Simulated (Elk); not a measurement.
# Collinear magnetic orders of AlNi3 with Elk

Wanted: the moments of AlNi3 and the energy of each order that was tried.

Main program and level: Elk 11.2.3 (patched build); PBE; all-electron APW+lo, Dirac cores, scalar-relativistic bands.

### 1. The structure

Symmetry: Pm-3m, No. 221, cubic system. The conventional cell has a = 3.523 Å, b = 3.523 Å, c = 3.523 Å, α = 90.00°, β = 90.00°, γ = 90.00°. Al has 12 Ni at 2.49 Å nearest. Nearest to Ni lie 4 Al at 2.49 Å and 8 Ni at 2.49 Å. Farther neighbours are not listed.

The cell comes from a database of computed structures and need not be the stable phase.

### 2. Run 1 (ferro +++)

The parallel start comes first: it fits the smallest cell, keeps the most symmetry and shows whether parallel moments form.

The last three numbers of an atom's line are a seed field in its sphere. It points against the wanted moment and shrinks by the factor reducebf each loop.

elk.in

```
tasks
  0
  33
  73

xctype
  20

reducebf
  0.5

epsengy
  1e-05

maxscl
  100

rgkmax
  7.0

nempty
  12

swidth
  0.003

lmaxi
  3

spinpol
  .true.

sppath
  './'

avec
  6.65760855553 0.00000000000 0.00000000000
  0.00000000000 6.65760855553 0.00000000000
  0.00000000000 0.00000000000 6.65760855553

atoms
  2
  'Al.in'
  1
  0.0000000000 0.0000000000 0.0000000000   0.000000 0.000000 0.000000
  'Ni.in'
  3
  0.0000000000 0.5000000000 0.5000000000   0.000000 0.000000 -0.030000
  0.5000000000 0.0000000000 0.5000000000   0.000000 0.000000 -0.030000
  0.5000000000 0.5000000000 0.0000000000   0.000000 0.000000 -0.030000

ngridk
  8 8 8

plot3d
  0 0 0
  1 0 0
  0 1 0
  0 0 1
  18 18 18
```

Run with:

```console
$ OMP_NUM_THREADS=2 elk
```

Numbers of over 12 decimals in the logs are rounded to 6 here.

Log:

```text
Warning(gndstate): core states of species 1 leak from the muffin-tin :   0.4846517801E-03
Warning(gndstate): core states of species 2 leak from the muffin-tin :   0.4139351424E-03

--- INFO.OUT ---
┌─────────────────────────┐
│ Elk code version 11.2.3 │
└─────────────────────────┘

All units are atomic (Hartree, Bohr, etc.)

┌─────────────────────────────────────────────────┐
│ Ground-state run starting from atomic densities │
└─────────────────────────────────────────────────┘

Lattice vectors :
   6.657608556       0.000000000       0.000000000
   0.000000000       6.657608556       0.000000000
   0.000000000       0.000000000       6.657608556

Reciprocal lattice vectors :
  0.9437600987       0.000000000       0.000000000
   0.000000000      0.9437600987       0.000000000
   0.000000000       0.000000000      0.9437600987

Unit cell volume      :    295.0901884
Brillouin zone volume :   0.8405911928

Muffin-tin inner radius fraction :   0.1000000000E-01

Nuclei treated as point charges

Species : 1 (Al)
 parameters loaded from : Al.in
 name : aluminium
 nuclear charge    :   -13.00000000
 electronic charge :    13.00000000
 atomic mass :    49184.33496
 muffin-tin radius :    2.200000000
 number of radial points in muffin-tin :    793
 inner part over the whole radius :   0.9821194981E-02
 number on inner part of muffin-tin    :    552
 approximate nuclear radius :   0.5839653600E-04
 number of mesh points to nuclear radius :    244
 atomic positions (lattice), magnetic fields (Cartesian) :
  1 :   0.00000000  0.00000000  0.00000000    0.00000000  0.00000000  0.00000000

Species : 2 (Ni)
 parameters loaded from : Ni.in
 name : nickel
 nuclear charge    :   -28.00000000
 electronic charge :    28.00000000
 atomic mass :    106991.5231
 muffin-tin radius :    2.328820078
 number of radial points in muffin-tin :    993
 inner part over the whole radius :   0.9875947638E-02
 number on inner part of muffin-tin    :    700
 approximate nuclear radius :   0.7325707712E-04
 number of mesh points to nuclear radius :    335
 atomic positions (lattice), magnetic fields (Cartesian) :
  1 :   0.00000000  0.50000000  0.50000000    0.00000000  0.00000000 -0.03000000
  2 :   0.50000000  0.00000000  0.50000000    0.00000000  0.00000000 -0.03000000
  3 :   0.50000000  0.50000000  0.00000000    0.00000000  0.00000000 -0.03000000

Total number of atoms per unit cell :    4
Total muffin-tin volume :    203.3171288
 ratio of muffin-tin to unit cell volume :   0.6889999626

Spin treatment :
 spin-polarised
 global magnetic field (Cartesian) :    0.000000000       0.000000000       0.000000000
 collinear magnetisation in z-direction

Number of Bravais lattice symmetries :   48
Number of crystal symmetries         :   48
Crystal has inversion symmetry
Real symmetric eigensolver will be used

k-point grid :      8     8     8
k-point offset :    0.000000000       0.000000000       0.000000000
k-point set is reduced with full crystal symmetry group
Total number of k-points :       35

Muffin-tin radius times maximum |G+k| :    7.000000000
 using average radius
Maximum |G+k| for APW functions       :    3.047963991
Maximum (1/2)|G+k|²                   :    4.645042246
Maximum |G| for potential and density :    12.00000000
Constant for pseudocharge density :    7
 order of it for each species :   14  14
 order of it for pair densities of each species (exact exchange by exxq0 0: 14) :    9  10
Radial integration step length :    1

G-vector grid sizes :     27    27    27
Number of G-vectors :     8601

Maximum angular momentum used for
 APW functions            :    8
 outer part of muffin-tin :    6
 inner part of muffin-tin :    3

Total nuclear charge    :   -97.00000000
Total core charge       :    40.00000000
Total valence charge    :    57.00000000
Total excess charge     :    0.000000000
Total electronic charge :    97.00000000

Effective Wigner radius, rₛ :   0.8988725997

Number of empty states         :     48
Total number of valence states :    154
Total number of core states    :     40

Third-order local-orbitals added for an l without core states : T
Total number of local-orbitals :     76

Exchange-correlation functional :     20     0     0
 Perdew-Burke-Ernzerhof, Phys. Rev. Lett. 77, 3865 (1996)
 gradient requirement :    1
 generalised gradient approximation (GGA)

Smearing type :    3
 Fermi-Dirac
Smearing width :   0.3000000000E-02
Effective electronic temperature (K) :    947.3250744

Mixing type :    3
 Broyden mixing, J. Phys. A: Math. Gen. 17, L317 (1984)

Kohn-Sham potential initialised from atomic data

┌──────────────────────────────┐
│ Self-consistent loop started │
└──────────────────────────────┘

┌─────────────────┐
│ Loop number : 1 │
└─────────────────┘

Energies :
 Fermi                       :     0.219957
 sum of occupied eigenvalues :     -2757.3720631472
 electron kinetic            :      4877.6443708902
 core electron kinetic       :      4340.5561817405
 Coulomb                     :     -9473.9229959872
 Coulomb potential           :     -7353.9956940457
 nuclear-nuclear             :     -838.53197100836
 electron-nuclear            :     -9948.3259426095
 Hartree                     :      1312.9349176306
 Madelung                    :     -5796.9251489644
 xc potential                :     -280.82252747480
 xc effective B-field        :    -0.80147921322487E-01
 external B-field            :      0.000000
 exchange                    :     -204.96970244677
 correlation                 :     -4.551129
 electron entropic           :    -0.34856938011954E-02
 total energy                :     -4805.8029418046
 (external B-field energy excluded from total)

Density of states at Fermi energy :    119.6853710
 (states/Hartree/unit cell)

Estimated indirect band gap :   0.4468852922E-03
 from k-point 19 to k-point 13
Estimated direct band gap   :   0.2274754796E-02
 at k-point 6

Charges :
 core                        :    40.00000000
 valence                     :    57.00000000
 interstitial                :    3.634313996
 muffin-tins (core leakage)
  species : 1 (Al)
   atom 1                    :    11.37999898     (  0.5161991732E-03)
  species : 2 (Ni)
   atom 1                    :    27.32856234     (  0.4140243280E-03)
   atom 2                    :    27.32856234     (  0.4140243280E-03)
   atom 3                    :    27.32856234     (  0.4140243280E-03)
 total in muffin-tins        :    93.36568600
 total calculated charge     :    96.99739590
 total charge                :    97.00000000
 error                       :   0.2604098149E-02

Moments :
 interstitial                :  -0.1971490474
 muffin-tins
  species : 1 (Al)
   atom 1                    :  -0.7222766126E-01
  species : 2 (Ni)
   atom 1                    :   0.9966662556
   atom 2                    :   0.9966662556
   atom 3                    :   0.9966662556
 total in muffin-tins        :    2.917771105
 total moment                :    2.720622058

┌─────────────────┐
│ Loop number : 2 │
└─────────────────┘

Energies :
 Fermi                       :     0.220721
 sum of occupied eigenvalues :     -2757.2888318002
 electron kinetic            :      4871.4869597013
 core electron kinetic       :      4337.7558203912
 Coulomb                     :     -9473.9699059085
 Coulomb potential           :     -7353.9606792602
 nuclear-nuclear             :     -838.53197100836
 electron-nuclear            :     -9948.4557336361
 Hartree                     :      1313.0177987359
 Madelung                    :     -5796.9895662784
 xc potential                :     -274.68664872417
 xc effective B-field        :    -0.79535087118584E-01
 external B-field            :      0.000000
 exchange                    :     -204.97432495154
 correlation                 :     -4.551146
 electron entropic           :    -0.34910862677348E-02
 total energy                :     -4812.0119081618
 (external B-field energy excluded from total)

Density of states at Fermi energy :    120.0403980
 (states/Hartree/unit cell)

Estimated indirect band gap :   0.2435831078E-03
 from k-point 19 to k-point 27
Estimated direct band gap   :   0.2274569356E-02
 at k-point 6

Charges :
 core                        :    40.00000000
 valence                     :    57.00000000
 interstitial                :    3.632468571
 muffin-tins (core leakage)
  species : 1 (Al)
   atom 1                    :    11.37992161     (  0.5158335801E-03)
  species : 2 (Ni)
   atom 1                    :    27.32920327     (  0.4139532453E-03)
   atom 2                    :    27.32920327     (  0.4139532453E-03)
   atom 3                    :    27.32920327     (  0.4139532453E-03)
 total in muffin-tins        :    93.36753143
 total calculated charge     :    96.99739724
 total charge                :    97.00000000
 error                       :   0.2602758611E-02

Moments :
 interstitial                :  -0.1973608774
 muffin-tins
  species : 1 (Al)
   atom 1                    :  -0.7233332000E-01
  species : 2 (Ni)
   atom 1                    :   0.9921595850
   atom 2                    :   0.9921595850
   atom 3                    :   0.9921595850
 total in muffin-tins        :    2.904145435
 total moment                :    2.706784558

RMS change in Kohn-Sham potential (target) :    5.596508370     (  0.1000000000E-05)
Absolute change in total energy (target)   :    6.208966357     (  0.1000000000E-04)

[... loops 3 to 17 left out ...]

┌──────────────────┐
│ Loop number : 18 │
└──────────────────┘

Energies :
 Fermi                       :     0.308605
 sum of occupied eigenvalues :     -2746.4501215266
 electron kinetic            :      4878.8299409140
 core electron kinetic       :      4340.6281840076
 Coulomb                     :     -9474.6140847175
 Coulomb potential           :     -7353.1552983046
 nuclear-nuclear             :     -838.53197100836
 electron-nuclear            :     -9950.6480416289
 Hartree                     :      1314.5659279197
 Madelung                    :     -5798.0364355652
 xc potential                :     -272.12162829877
 xc effective B-field        :    -0.31357472774744E-02
 external B-field            :      0.000000
 exchange                    :     -205.03181298340
 correlation                 :     -4.552955
 electron entropic           :    -0.31949962784530E-02
 total energy                :     -4805.3721062992
 (external B-field energy excluded from total)

Density of states at Fermi energy :    108.4144548
 (states/Hartree/unit cell)

Estimated indirect band gap :   0.2632940337E-03
 from k-point 29 to k-point 17
Estimated direct band gap   :   0.8297944248E-03
 at k-point 1

Charges :
 core                        :    40.00000000
 valence                     :    57.00000000
 interstitial                :    3.561833168
 muffin-tins (core leakage)
  species : 1 (Al)
   atom 1                    :    11.41370918     (  0.4846517998E-03)
  species : 2 (Ni)
   atom 1                    :    27.34148588     (  0.4139351274E-03)
   atom 2                    :    27.34148588     (  0.4139351274E-03)
   atom 3                    :    27.34148588     (  0.4139351274E-03)
 total in muffin-tins        :    93.43816683
 total calculated charge     :    96.99748001
 total charge                :    97.00000000
 error                       :   0.2519988617E-02

Moments :
 interstitial                :  -0.3049691353E-01
 muffin-tins
  species : 1 (Al)
   atom 1                    :  -0.1181809952E-01
  species : 2 (Ni)
   atom 1                    :   0.1844323659
   atom 2                    :   0.1844323659
   atom 3                    :   0.1844323659
 total in muffin-tins        :   0.5414789980
 total moment                :   0.5109820845

RMS change in Kohn-Sham potential (target) :   0.4473804096E-06 (  0.1000000000E-05)
Absolute change in total energy (target)   :   0.4671489478E-05 (  0.1000000000E-04)

Convergence targets achieved

┌──────────────────┐
│ Loop number : 19 │
└──────────────────┘

Energies :
 Fermi                       :     0.308605
 sum of occupied eigenvalues :     -2746.4501176572
 electron kinetic            :      4878.8299270880
 core electron kinetic       :      4340.6281856085
 Coulomb                     :     -9474.6140663991
 Coulomb potential           :     -7353.1553029053
 nuclear-nuclear             :     -838.53197100836
 electron-nuclear            :     -9950.6480005680
 Hartree                     :      1314.5659051772
 Madelung                    :     -5798.0364149465
 xc potential                :     -272.12160595883
 xc effective B-field        :    -0.31359519435446E-02
 external B-field            :      0.000000
 exchange                    :     -205.03181177180
 correlation                 :     -4.552955
 electron entropic           :    -0.31949502076867E-02
 total energy                :     -4805.3721005345
 (external B-field energy excluded from total)

Density of states at Fermi energy :    108.4126534
 (states/Hartree/unit cell)

Estimated indirect band gap :   0.2629313691E-03
 from k-point 29 to k-point 17
Estimated direct band gap   :   0.8294494012E-03
 at k-point 1

Charges :
 core                        :    40.00000000
 valence                     :    57.00000000
 interstitial                :    3.561833455
 muffin-tins (core leakage)
  species : 1 (Al)
   atom 1                    :    11.41370939     (  0.4846517801E-03)
  species : 2 (Ni)
   atom 1                    :    27.34148572     (  0.4139351424E-03)
   atom 2                    :    27.34148572     (  0.4139351424E-03)
   atom 3                    :    27.34148572     (  0.4139351424E-03)
 total in muffin-tins        :    93.43816655
 total calculated charge     :    96.99748001
 total charge                :    97.00000000
 error                       :   0.2519988760E-02

Moments :
 interstitial                :  -0.3049573754E-01
 muffin-tins
  species : 1 (Al)
   atom 1                    :  -0.1181822296E-01
  species : 2 (Ni)
   atom 1                    :   0.1844390020
   atom 2                    :   0.1844390020
   atom 3                    :   0.1844390020
 total in muffin-tins        :   0.5414987830
 total moment                :   0.5110030454

┌──────────────────────────────┐
│ Self-consistent loop stopped │
└──────────────────────────────┘

Warning : core states of species 1 leak from the muffin-tin :   0.4846517801E-03

Warning : core states of species 2 leak from the muffin-tin :   0.4139351424E-03

Wrote STATE.OUT
```

It took 4.2 min on 2 threads of Arm Neoverse V2, shared host; peak memory 0.23 GiB.

Spin moment in the muffin-tin sphere by atom:

```csv
atom,spin moment in the muffin-tin sphere (μB)
Al1,-0.012
Ni2,0.184
Ni3,0.184
Ni4,0.184
```

This step gave:

* density of states at the Fermi level: 3.984 states/eV/cell
* moment between the spheres: -0.03050 μB
* magnetization: 0.5110 μB
* final state: ferromagnetic

After 19 cycles the largest moment stands at 0.184 μB.

### 3. Order 2, typed as antiferro q=(1/2,1/2,1/2) +-+-+-

Reversing part of the moments tests the sign of the couplings between them.

This order needs a doubled cell of 8 atoms. Its mesh is chosen so that both cells sample the same points.

elk.in

```
tasks
  0

xctype
  20

reducebf
  0.5

epsengy
  1e-05

maxscl
  100

rgkmax
  7.0

nempty
  12

swidth
  0.003

lmaxi
  3

spinpol
  .true.

sppath
  './'

avec
  13.31521711106 0.00000000000 0.00000000000
  6.65760855553 6.65760855553 0.00000000000
  6.65760855553 0.00000000000 6.65760855553

atoms
  2
  'Al.in'
  2
  0.0000000000 0.0000000000 0.0000000000   0.000000 0.000000 0.000000
  0.5000000000 0.0000000000 0.0000000000   0.000000 0.000000 0.000000
  'Ni.in'
  6
  0.5000000000 0.5000000000 0.5000000000   0.000000 0.000000 -0.030000
  0.0000000000 0.5000000000 0.5000000000   0.000000 0.000000 0.030000
  0.0000000000 0.0000000000 0.5000000000   0.000000 0.000000 -0.030000
  0.5000000000 0.0000000000 0.5000000000   0.000000 0.000000 0.030000
  0.0000000000 0.5000000000 0.0000000000   0.000000 0.000000 -0.030000
  0.5000000000 0.5000000000 0.0000000000   0.000000 0.000000 0.030000

ngridk
  4 8 8
```

Run with:

```console
$ OMP_NUM_THREADS=2 elk
```

Log:

```text
┌─────────────────────────┐
│ Elk code version 11.2.3 │
└─────────────────────────┘

All units are atomic (Hartree, Bohr, etc.)

┌─────────────────────────────────────────────────┐
│ Ground-state run starting from atomic densities │
└─────────────────────────────────────────────────┘

Lattice vectors :
   13.31521711       0.000000000       0.000000000
   6.657608556       6.657608556       0.000000000
   6.657608556       0.000000000       6.657608556

Species : 1 (Al)
 muffin-tin radius :    2.200000000
 atomic positions (lattice), magnetic fields (Cartesian) :
  1 :   0.00000000  0.00000000  0.00000000    0.00000000  0.00000000  0.00000000
  2 :   0.50000000  0.00000000  0.00000000    0.00000000  0.00000000  0.00000000

Species : 2 (Ni)
 muffin-tin radius :    2.328820078
 atomic positions (lattice), magnetic fields (Cartesian) :
  1 :   0.50000000  0.50000000  0.50000000    0.00000000  0.00000000 -0.03000000
  2 :   0.00000000  0.50000000  0.50000000    0.00000000  0.00000000  0.03000000
  3 :   0.00000000  0.00000000  0.50000000    0.00000000  0.00000000 -0.03000000
  4 :   0.50000000  0.00000000  0.50000000    0.00000000  0.00000000  0.03000000
  5 :   0.00000000  0.50000000  0.00000000    0.00000000  0.00000000 -0.03000000
  6 :   0.50000000  0.50000000  0.00000000    0.00000000  0.00000000  0.03000000

Total number of atoms per unit cell :    8
Total muffin-tin volume :    406.6342575
 ratio of muffin-tin to unit cell volume :   0.6889999626

Spin treatment :
 spin-polarised
 global magnetic field (Cartesian) :    0.000000000       0.000000000       0.000000000
 collinear magnetisation in z-direction

Number of Bravais lattice symmetries :   48
Number of crystal symmetries         :   24
Crystal has inversion symmetry
Real symmetric eigensolver will be used

k-point grid :      4     8     8
k-point offset :    0.000000000       0.000000000       0.000000000
k-point set is reduced with full crystal symmetry group
Total number of k-points :       35

Muffin-tin radius times maximum |G+k| :    7.000000000
 using average radius
Maximum |G+k| for APW functions       :    3.047963991
Maximum (1/2)|G+k|²                   :    4.645042246
Maximum |G| for potential and density :    12.00000000
Constant for pseudocharge density :    7
 order of it for each species :   14  14
 order of it for pair densities of each species (exact exchange by exxq0 0: 14) :    9  10
Radial integration step length :    1

G-vector grid sizes :     54    36    36
Number of G-vectors :    17153

Maximum angular momentum used for
 APW functions            :    8
 outer part of muffin-tin :    6

Number of empty states         :     96
Total number of valence states :    308
Total number of core states    :     80

Third-order local-orbitals added for an l without core states : T
Total number of local-orbitals :    152

Exchange-correlation functional :     20     0     0
 Perdew-Burke-Ernzerhof, Phys. Rev. Lett. 77, 3865 (1996)
 gradient requirement :    1
 generalised gradient approximation (GGA)

Smearing type :    3
 Fermi-Dirac
Smearing width :   0.3000000000E-02
Effective electronic temperature (K) :    947.3250744

Mixing type :    3
 Broyden mixing, J. Phys. A: Math. Gen. 17, L317 (1984)

Kohn-Sham potential initialised from atomic data

┌──────────────────────────────┐
│ Self-consistent loop started │
└──────────────────────────────┘

[... earlier loops left out ...]

┌─────────────────┐
│ Loop number : 7 │
└─────────────────┘

[key lines of the parts left out:]
total energy                :     -9613.5485994228
```

Run time: 7.8 min. Hardware: 2 threads; peak memory 0.46 GiB.

The run was cut off at its time limit.

It was cut off while still iterating. More time helps where the residual falls; where it has stalled, the mixing must change.

(Part 1 of 2 ends here.)

[Logs and program files are shortened in this print: banners, set-up blocks, solver, clock and traceback lines can be left out without a mark of their own.]

[Logs are printed without paths, hosts, clocks, repeated set-up lines and the standing remarks that a program may print on its own settings, such as how far it seeks lower states.]

[Hosts, paths, dates, database ids (printed as entryN), source tags and the programs' standing remarks are cut or masked in the printed files.]

[Where a cell is said to come from a database of computed structures, the database is the Materials Project.]
